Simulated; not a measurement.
## 3-layer 1T-BiSI (AA) in a perpendicular field

What dipole does a perpendicular field induce in the 3-layer 1T-BiSI (AA), and does the gap follow? A positive field points along +c.

Program: an electronic-structure code. Level of theory: plane-wave DFT, PBE-D3(BJ), built-in PAW, in the first sound run; inputs show where later runs differ. Results are calculated unless marked as measured.

Report form: the programs' logs are mostly left out.

### 1. The structure

The cell holds 9 atoms: 3 I, 3 Bi and 3 S. Its edges and angles: a = 4.237 Å, b = 4.237 Å, c = 61.414 Å, α = 90.0°, β = 90.0°, γ = 120.0°. Regions: layer 1: 1T-BiSI, 3 atoms (1 I, 1 Bi and 1 S); layer 2: 1T-BiSI, 3 atoms (1 I, 1 Bi and 1 S); layer 3: 1T-BiSI, 3 atoms (1 I, 1 Bi and 1 S). Vacuum lies along c.

### 2. Relaxing the slab

The starting cell is a guess, so the in-plane lattice and the atoms are relaxed first, with the slab cut off from its images along the normal.

input.yaml

```yaml
crystal:
  lattice:
    - [4.237, 0.0, 0.0]
    - [-2.1185, 3.6693496358, 0.0]
    - [0.0, 0.0, 61.4138640251]
  atoms:
    - { symbol: I, position: [0.6666666667, 0.3333333333, 0.3761365673] }
    - { symbol: Bi, position: [0.0, 0.0, 0.4062464647] }
    - { symbol: S, position: [0.3333333333, 0.6666666667, 0.4245179557] }
    - { symbol: I, position: [0.6666666667, 0.3333333333, 0.4758093058] }
    - { symbol: Bi, position: [0.0, 0.0, 0.5059192032] }
    - { symbol: S, position: [0.3333333333, 0.6666666667, 0.5241906942] }
    - { symbol: I, position: [0.6666666667, 0.3333333333, 0.5754820443] }
    - { symbol: Bi, position: [0.0, 0.0, 0.6055919416] }
    - { symbol: S, position: [0.3333333333, 0.6666666667, 0.6238634327] }
  periodic: [true, true, false]
kpoints:
  mp_grid: { grid: [12, 12, 1] }
hamiltonian:
  xc: pbe
  dispersion: d3bj
scf:
  occupations: { method: fermi_dirac, width: 0.05 }
  convergence: { dr2_threshold: 1.0e-09 }
relax:
  f_tol: 0.004
  max_steps: 90
  cell: {}
output:
  write_potential: true
  write_density: true
  volumetric_format: npy
```

Started as:

```sh
> dft run input.yaml --threads 4 --pin off --max-ram 12288MiB --backend cpu --events-out ev --progress --plain --runs-dir out
```

Elapsed: 7 min, on 4 threads of Arm Neoverse V1, shared host; peak memory 2.3 GiB; 28 min of CPU time.

The steps of the relaxation:

```csv
step,energy less that of the first step (eV),largest force component (eV/Å),volume (Å³)
1,0.0000,1.6480,954.80
2,-0.8227,0.2892,964.17
3,-0.9383,0.1226,934.15
4,-0.9776,0.0841,910.80
5,-0.9838,0.0129,910.25
6,-0.9844,0.0197,908.36
7,-0.9846,0.0023,907.92
8*,-0.9826,0.0022,907.92
```

Relaxation steps marked * repeat the geometry before them on a plane-wave basis chosen anew for their cell, so energy and pressure can jump there.

Forces are held to the 6 operations that the run works with; a distortion that breaks them can't arise in this run.

```csv
cell as run,before,after,change
a (Å),4.237,4.132,-2.5 %
b (Å),4.237,4.132,-2.5 %
```

The atoms that moved most (Å, along periodic axes as changes of fractional coordinates times the final cell, across vacuum about the mean position):

```csv
atom,dx,dy,dz,length
I1,0.000,0.000,-0.688,0.688
S9,0.000,0.000,0.653,0.653
Bi8,0.000,0.000,0.419,0.419
Bi2,0.000,0.000,-0.350,0.350
I4,0.000,0.000,-0.299,0.299
S6,0.000,0.000,0.265,0.265
S3,0.000,0.000,-0.117,0.117
I7,0.000,0.000,0.083,0.083
```

The lattice constant a goes from 4.237 to 4.132 Å.

### 3. Atoms held, field 0, start network

A sawtooth potential applies the field, turning back in the middle of the vacuum. With the dipole correction the typed value is the field outside the slab. The induced dipole is small, so the SCF threshold is tight.

The cell differs from the one that the last finished run ended in (c 61.414 → 34.555 Å).

input.yaml

```yaml
crystal:
  lattice:
    - [4.131664204, 0.0, 0.0]
    - [-2.065832102, 3.5781261606, 0.0]
    - [0.0, 0.0, 34.5554116257]
  atoms:
    - { symbol: I, position: [0.6666666667, 0.3333333333, 0.2604512456] }
    - { symbol: Bi, position: [0.0, 0.0, 0.3237429288] }
    - { symbol: S, position: [0.3333333333, 0.6666666667, 0.362963472] }
    - { symbol: I, position: [0.6666666667, 0.3333333333, 0.4488492195] }
    - { symbol: Bi, position: [0.0, 0.0, 0.5120004361] }
    - { symbol: S, position: [0.3333333333, 0.6666666667, 0.5511768108] }
    - { symbol: I, position: [0.6666666667, 0.3333333333, 0.6370571032] }
    - { symbol: Bi, position: [0.0, 0.0, 0.700284614] }
    - { symbol: S, position: [0.3333333333, 0.6666666667, 0.7395487544] }
kpoints:
  mp_grid: { grid: [12, 12, 1] }
  band_path:
    path: [[0, 0, 0], [0.5, 0, 0], [0.33333333, 0.33333333, 0], [0, 0, 0]]
    npoints: 16
hamiltonian:
  xc: pbe
  dispersion: d3bj
scf:
  occupations: { method: fermi_dirac, width: 0.02585 }
  convergence: { dr2_threshold: 1.0e-10 }
efield:
  axis: 3
  dipole_correction: true
  ramp_position: 0.97
  ramp_width: 0.06
  amplitude: 0
output:
  dos: { projected: true, e_range: [-6, 5] }
  bader: true
  write_potential: true
  write_density: true
  volumetric_format: npy
  elf: true
```

Elapsed: 67 s, on 4 threads; peak memory 1.8 GiB; 4.4 min of CPU time.

Numbers from this step:

```yaml
gap_on_the_k_mesh: 1.366 eV
dipole_along_the_normal: -0.08831 e·Å
gap_along_the_path: 1.347 eV
smallest_direct_gap_along_the_path: 1.631 eV
step_between_the_vacuum_levels: 1.081 eV
ionisation_energy_upper_face: 6.505 eV
electron_affinity_upper_face: 5.159 eV
ionisation_energy_lower_face: 5.425 eV
gap_the_smaller_of_path_and_mesh: 1.347 eV
```

Running mean over a fixed 2.7 Å (it still follows the layers) of the planar mean; the ramp of the sawtooth is left out. Electron's electrostatic potential energy less the Fermi level against z:

z (Å), electron's electrostatic potential energy less the Fermi level (eV) and a bar from the least value:
```
        4       4.72 ###########################
        5       4.72 ###########################
        6       4.67 ###########################
        7       3.80 #########################
        8       1.52 ####################
        9      -0.69 ###############
       10      -4.50 ######
       11      -6.76 
       12      -6.72 #
       13      -1.21 ##############
       14       1.05 ###################
       15       0.49 ##################
       16      -2.06 ############
       17      -5.75 ###
       18      -6.95 
       19      -3.84 #######
       20       0.66 ##################
       21       1.57 ####################
       22      -0.08 ################
       23      -3.85 #######
       24      -6.12 ##
       25      -6.09 ##
       26      -0.37 ###############
       27       3.77 #########################
       28       5.66 ##############################
       29       5.80 ##############################
       30       5.80 ##############################
       31       5.80 ##############################
```

The density of states has structure finer than the step of the table below, so its rows give means over 0.2 eV, whole bins alone (the curve runs from -6 to 2.63 eV). Peaks (eV: height): -2.77: 13.4, -2.20: 16.0, -1.86: 17.3, -1.70: 20.4, -1.29: 13.2, -0.98: 14.6, 2.44: 23.5.

Density of states against energy, zero at the Fermi level of the run, which the smearing sets inside the gap; means over each step:

```csv
energy (eV),density of states (states/eV a cell)
-5.6,0
-5.4,0.0224
-5.2,3.27
-5.0,2.64
-4.8,5.36
-4.6,5.46
-4.4,6.77
-4.2,6.44
-4.0,8.27
-3.8,7.56
-3.6,8.65
-3.4,7.44
-3.2,7.70
-3.0,7.82
-2.8,9.24
-2.6,8.42
-2.4,7.60
-2.2,12.2
-2.0,7.76
-1.8,15.2
-1.6,12.3
-1.4,9.09
-1.2,9.43
-1.0,7.37
-0.8,4.45
-0.6,0
-0.4,0
-0.2,0
0.0,0
0.2,0
0.4,0
0.6,0.0218
0.8,0.487
1.0,1.60
1.2,3.68
1.4,3.11
1.6,6.51
1.8,5.58
2.0,8.89
2.2,7.31
2.4,13.6
```

Projected DOS per atom over height of the atomic layer and energy from the Fermi level. Layers: I Bi S I Bi S I Bi S from below.

Values in states/eV, 22 rows by 9 columns, each cell a mean:
```
0.60 2.82 1.38 0.39 1.93 0.82 0.26 1.45 0.52
0.40 1.88 0.78 0.30 1.56 0.58 0.37 1.41 0.44
0.31 1.49 0.49 0.35 1.28 0.37 0.19 0.84 0.19
0.34 1.26 0.34 0.17 0.72 0.15 0.02 0.09 0.02
0.14 0.54 0.08 0.01 0.05 0.01 0.00 0.00 0.00
0.00 0.00 0.00 0.00 0.00 0.00 0.00 0.00 0.00
0.00 0.00 0.00 0.00 0.00 0.00 0.00 0.00 0.00
0.00 0.00 0.00 0.00 0.00 0.00 0.00 0.00 0.00
0.00 0.00 0.00 0.05 0.03 0.18 0.58 0.21 1.06
0.15 0.08 0.43 0.99 0.31 1.52 2.51 0.35 1.76
1.26 0.31 1.45 2.35 0.23 1.21 2.14 0.14 1.08
2.32 0.23 1.13 2.25 0.27 1.17 2.27 0.18 1.47
2.31 0.25 1.39 2.02 0.21 1.13 1.14 0.40 1.35
2.43 0.23 1.34 1.02 0.37 1.23 0.61 0.45 0.90
0.88 0.30 0.78 0.90 0.48 0.97 1.23 0.92 1.25
0.97 0.60 0.99 1.06 0.84 1.24 0.80 0.71 0.78
0.98 0.90 1.29 0.82 0.72 0.87 0.91 0.92 0.80
0.61 0.69 0.80 0.77 0.86 0.85 0.61 0.80 0.66
0.68 0.88 0.89 0.60 0.80 0.73 0.38 0.45 0.34
0.58 0.95 0.86 0.35 0.44 0.36 0.05 0.03 0.02
0.10 0.14 0.11 0.03 0.02 0.01 0.00 0.00 0.00
0.00 0.00 0.00 0.00 0.00 0.00 0.00 0.00 0.00
```
Columns: height of the atomic layer (Å) from 9 to 25.6 (not evenly spaced); rows upwards: energy from the Fermi level (eV) from -5.96 to 2.59.

Electronic bands along the path, in eV, zero at the Fermi level of the run, which the smearing sets inside the gap:

```csv
point,band 54,band 55,band 56,band 57,band 58,band 59,band 60,band 61
Γ,-1.27,-1.04,-1.00,-1.00,0.64,1.07,1.42,1.51
halfway,-1.52,-1.22,-1.18,-0.86,1.01,1.45,1.84,2.17
M,-1.74,-1.72,-1.39,-1.24,1.10,1.53,1.95,2.44
halfway,-1.77,-1.59,-1.28,-1.08,1.77,1.98,2.31,2.44
K,-1.77,-1.72,-1.43,-0.99,2.10,2.18,2.61,2.66
halfway,-1.50,-1.33,-1.04,-0.74,1.45,1.75,2.03,2.08
Γ,-1.27,-1.04,-1.00,-1.00,0.64,1.07,1.42,1.51
```

ELF in the ca plane at fractional y = 0.000, with atoms of Bi within 0.2 Å of it. It is the smooth field of the valence electrons, not physical close to the nuclei.

Values, 6 rows by 16 columns, each cell a mean:
```
0.00 0.00 0.00 0.00 0.00 0.02 0.07 0.13 0.38 0.27 0.27 0.03 0.03 0.09 0.27 0.31
0.00 0.00 0.00 0.00 0.01 0.16 0.50 0.46 0.29 0.34 0.33 0.16 0.20 0.54 0.31 0.34
0.00 0.00 0.00 0.00 0.04 0.38 0.74 0.71 0.24 0.23 0.63 0.35 0.35 0.74 0.54 0.12
0.00 0.00 0.00 0.00 0.03 0.34 0.72 0.69 0.23 0.23 0.57 0.31 0.33 0.74 0.49 0.16
0.00 0.00 0.00 0.00 0.01 0.09 0.35 0.33 0.33 0.38 0.27 0.10 0.13 0.39 0.27 0.39
0.00 0.00 0.00 0.00 0.00 0.01 0.03 0.11 0.37 0.23 0.29 0.03 0.02 0.05 0.28 0.27
```
Columns run along c (16.0 Å, from fractional 0.06 to 0.52 of the cell), rows up along a (4.1 Å). Atoms in or near the plane, at fractional coordinates: Bi at (0.32, 0.00), Bi at (0.51, 0.00).

Valence density in the ca plane at fractional y = 0.000, with atoms of Bi within 0.2 Å of it. It is the smooth field of the valence electrons, not physical close to the nuclei.

Ten steps, logarithmic in the rise over the least value, from '0' (0.0 e/Å³) to '9' (7.7 e/Å³), each cell a mean:
```
00000000000000000000123699974200000000124799
00000000000000000011113578753110000011123578
00000000000000000112222344432210000112222344
00000000000000001223222222222221001223222222
00000000000000001233322111222221111233322111
00000000000000001233322111223321111233322111
00000000000000001233322112222221111233322112
00000000000000001122222233332211001122222233
00000000000000000111122456642110000111122456
00000000000000000001113689863100000001123689
00000000000000000000124799974200000000124799
```
Columns run along c (16.0 Å, from fractional 0.06 to 0.52 of the cell), rows up along a (4.1 Å). Atoms in or near the plane, at fractional coordinates: Bi at (0.32, 0.00), Bi at (0.51, 0.00).

Electrostatic potential energy in the ca plane at fractional y = 0.000, with atoms of Bi within 0.2 Å of it. With pseudopotentials it is smooth inside the atoms' cores, unlike the true potential.

Ten even steps from '0' (-68 eV) to '9' (7 eV), each cell a mean:
```
99999999999999999999998400037999999999997300
99999999999999999999998631368999999999998631
99999999999999999999999877789999999999999877
99999999999999999999999999999999999999999999
99999999999999999998999999999999999998999999
99999999999999999998899999999999999998999999
99999999999999999999999999999999999999999999
99999999999999999999999988889999999999999988
99999999999999999999998764578999999999998754
99999999999999999999998510048999999999998510
99999999999999999999997300027899999999997300
```
Columns run along c (16.0 Å, from fractional 0.06 to 0.52 of the cell; values clipped at the 3rd and 97th percentile), rows up along a (4.1 Å). Atoms in or near the plane, at fractional coordinates: Bi at (0.32, 0.00), Bi at (0.51, 0.00).

The gap is 1.35 eV, with the valence edge 6.51 eV and the conduction edge 5.16 eV under the upper vacuum level. Spin-orbit coupling, left out in this run, matters for the bands of elements this heavy.

### 4. Atoms held, field 0.1 V/Å

Edit input.yaml of step 3 so:

```diff
@@ -29,8 +29,6 @@
   dipole_correction: true
-  ramp_position: 0.97
-  ramp_width: 0.06
-  amplitude: 0
+  ramp_position: 0.9638
+  ramp_width: 0.0625
+  amplitude: 0.1
 output:
-  dos: { projected: true, e_range: [-6, 5] }
-  bader: true
   write_potential: true
@@ -38,2 +36 @@
   volumetric_format: npy
-  elf: true
```

The job ended after 62 s (4 threads; peak memory 1.6 GiB).

The dipole is 0.0471 e·Å, 0.135 e·Å from its value without field, and the gap 1.146 eV.

### 5. Atoms held, field -0.1 V/Å

Edit input.yaml of step 4 so:

```diff
@@ -31,3 +31,3 @@
   ramp_width: 0.0625
-  amplitude: 0.1
+  amplitude: -0.1
 output:
```

Wall time 61 s (4 threads); peak memory 1.6 GiB; 4.1 min of CPU time.

The dipole is -0.224 e·Å, -0.135 e·Å from its value without field, and the gap 1.546 eV.

### 6. Atoms held, field 0.2 V/Å

Edit input.yaml of step 5 so:

```diff
@@ -31,3 +31,3 @@
   ramp_width: 0.0625
-  amplitude: -0.1
+  amplitude: 0.2
 output:
```

Run time: 60 s. Hardware: 4 threads; peak memory 1.6 GiB.

The dipole is 0.183 e·Å, 0.271 e·Å from its value without field, and the gap 0.946 eV.

### 7. Single point, field -0.2 V/Å

Edit input.yaml of step 6 so:

```diff
@@ -31,3 +31,3 @@
   ramp_width: 0.0625
-  amplitude: 0.2
+  amplitude: -0.2
 output:
```

It took 57 s on 4 threads; peak memory 1.6 GiB; 3.7 min of CPU time.

The dipole is -0.359 e·Å, -0.271 e·Å from its value without field, and the gap 1.740 eV.

### 8. Single point, field 0.35 V/Å

Edit input.yaml of step 7 so:

```diff
@@ -29,6 +29,8 @@
   dipole_correction: true
-  ramp_position: 0.9638
-  ramp_width: 0.0625
-  amplitude: -0.2
+  ramp_position: 0.9469
+  ramp_width: 0.0964
+  amplitude: 0.35
 output:
+  dos: { projected: true, e_range: [-6, 5] }
+  bader: true
   write_potential: true
@@ -36 +38,2 @@
   volumetric_format: npy
+  elf: true
```

The job ended after 75 s (4 threads; peak memory 1.8 GiB).

The dipole is 0.386 e·Å, 0.475 e·Å from its value without field, and the gap 0.646 eV.

### 9. Response, atoms held

This step: plane-wave DFT, PBE-D3(BJ), built-in PAW; response to a field along the normal, atoms held.

The dipoles give the slope, and the difference of two potentials shows where the field is screened.

This step gave:

| Item | Value |
| --- | --- |
| equivalent conductor thickness p/(ε₀AE) | 16.57 Å |
| distance between the outer atoms | 16.56 Å |

Dipole of the cell against applied field:

```csv
applied field (V/Å),dipole of the cell (e·Å)
-0.200,-0.359
-0.100,-0.224
0.000,-0.0883
0.100,0.0471
0.200,0.183
0.350,0.386
```

Local field over the applied field, running mean. From the potentials at -0.1 and 0.1 V/Å; running mean over 2.5 Å. Table of local field over applied field by z:

```csv
z (Å),local field over applied field
5,0.996
6,0.962
7,0.782
8,0.440
9,0.141
10,0.0556
11,0.0475
12,0.0920
13,0.241
14,0.306
15,0.196
16,0.0674
17,0.0438
18,0.0568
19,0.155
20,0.299
21,0.270
22,0.117
23,0.0528
24,0.0459
25,0.102
26,0.346
27,0.693
28,0.929
29,0.991
30,0.999
```

Electrons, planar mean, per unit field. Induced electron density against z:

z (Å), induced electron density (e/Å³ per V/Å) and a bar from the least value:
```
      4.5    0.00001 ###############
      5.0    0.00002 ###############
      5.5    0.00006 ###############
      6.0    0.00018 ###############
      6.5    0.00050 #################
      7.0    0.00130 ####################
      7.5    0.00275 ###########################
      8.0    0.00347 ##############################
      8.5    0.00163 ######################
      9.0    0.00072 ##################
      9.5    0.00015 ###############
     10.0   -0.00051 ############
     10.5   -0.00019 ##############
     11.0    0.00041 ################
     11.5    0.00058 #################
     12.0   -0.00071 ###########
     12.5   -0.00109 ##########
     13.0   -0.00172 #######
     13.5   -0.00160 ########
     14.0    0.00053 #################
     14.5    0.00219 ########################
     15.0    0.00140 #####################
     15.5    0.00065 #################
     16.0    0.00004 ###############
     16.5   -0.00043 #############
     17.0   -0.00016 ##############
     17.5    0.00037 ################
     18.0    0.00055 #################
     18.5   -0.00071 ###########
     19.0   -0.00110 ##########
     19.5   -0.00172 #######
     20.0   -0.00162 #######
     20.5    0.00051 #################
     21.0    0.00221 ########################
     21.5    0.00142 #####################
     22.0    0.00066 ##################
     22.5    0.00004 ###############
     23.0   -0.00046 #############
     23.5   -0.00021 ##############
     24.0    0.00038 ################
     24.5    0.00064 #################
     25.0   -0.00079 ###########
     25.5   -0.00130 #########
     26.0   -0.00221 #####
     26.5   -0.00329 
     27.0   -0.00213 #####
     27.5   -0.00092 ##########
     28.0   -0.00035 #############
     28.5   -0.00012 ##############
     29.0   -0.00004 ##############
     29.5   -0.00001 ###############
     30.0    0.00000 ###############
```

The smaller of the gaps on the path and on the k-mesh, counted as 0 under 0.03 eV. The gap by applied field:

```csv
applied field (V/Å),gap (eV)
-0.200,1.74
-0.100,1.55
0.000,1.35
0.100,1.15
0.200,0.946
0.350,0.646
```

By hand: between -0.1 and 0.1 V/Å the dipole changes by 0.2708 e·Å, a slope of 1.354 e·Å²/V. A perfect conductor of thickness t has p = ε₀AEt, so t = 180.95 × 1.354 / 14.784 = 16.57 Å (e/ε₀ = 180.95 V·Å, A in Å²).

The induced dipole is that of a conductor 16.57 Å thick.

### 10. Field on, atoms free, field 0.1 V/Å

This step: plane-wave DFT, PBE-D3(BJ), built-in PAW.

Now the atoms may follow the field. A weak field makes forces of meV/Å to tens of meV/Å, so the force tolerance is set well below the usual one.

Edit input.yaml of step 8 so:

```diff
@@ -17,5 +17,2 @@
   mp_grid: { grid: [12, 12, 1] }
-  band_path:
-    path: [[0, 0, 0], [0.5, 0, 0], [0.33333333, 0.33333333, 0], [0, 0, 0]]
-    npoints: 16
 hamiltonian:
@@ -29,8 +26,9 @@
   dipole_correction: true
-  ramp_position: 0.9469
-  ramp_width: 0.0964
-  amplitude: 0.35
+  ramp_position: 0.9638
+  ramp_width: 0.0625
+  amplitude: 0.1
+relax:
+  f_tol: 0.001
+  max_steps: 60
 output:
-  dos: { projected: true, e_range: [-6, 5] }
-  bader: true
   write_potential: true
@@ -38,2 +36 @@
   volumetric_format: npy
-  elf: true
```

It took 65 s on 4 threads; peak memory 1.4 GiB; 4.2 min of CPU time.

Hardly anything moved in the relaxation; the energy changed by under 0.2 meV an atom.

This step gave:

* gap on the k-mesh: 1.192 eV
* dipole along the normal: 0.04975 e·Å

The relaxation took 3 steps and lowered the energy by 1.3e-4 eV; the largest force on the free atoms ends at 6.9e-4 eV/Å.

The dipole is 0.0497 e·Å, 0.138 e·Å from its value without field, and the gap on the mesh 1.192 eV.

[end of part 1 of 2]

[Logs are printed without paths, hosts, clocks, repeated set-up lines and the standing remarks that a program may print on its own settings, such as how far it seeks lower states.]

[Hosts, paths, dates, database ids (printed as entryN), source tags and the programs' standing remarks are cut or masked in the printed files.]

[Maps of the electrostatic potential energy from the program leave out the sawtooth potential of an applied field or a dipole correction, so their vacuum need not be flat; planar profiles and work functions include it.]

[The density of states shown here was stored with 400 of the rows of the run's finer table, so its peaks can read low, often by over a quarter, or be missed, and its means over a window can be off by a tenth or more.]
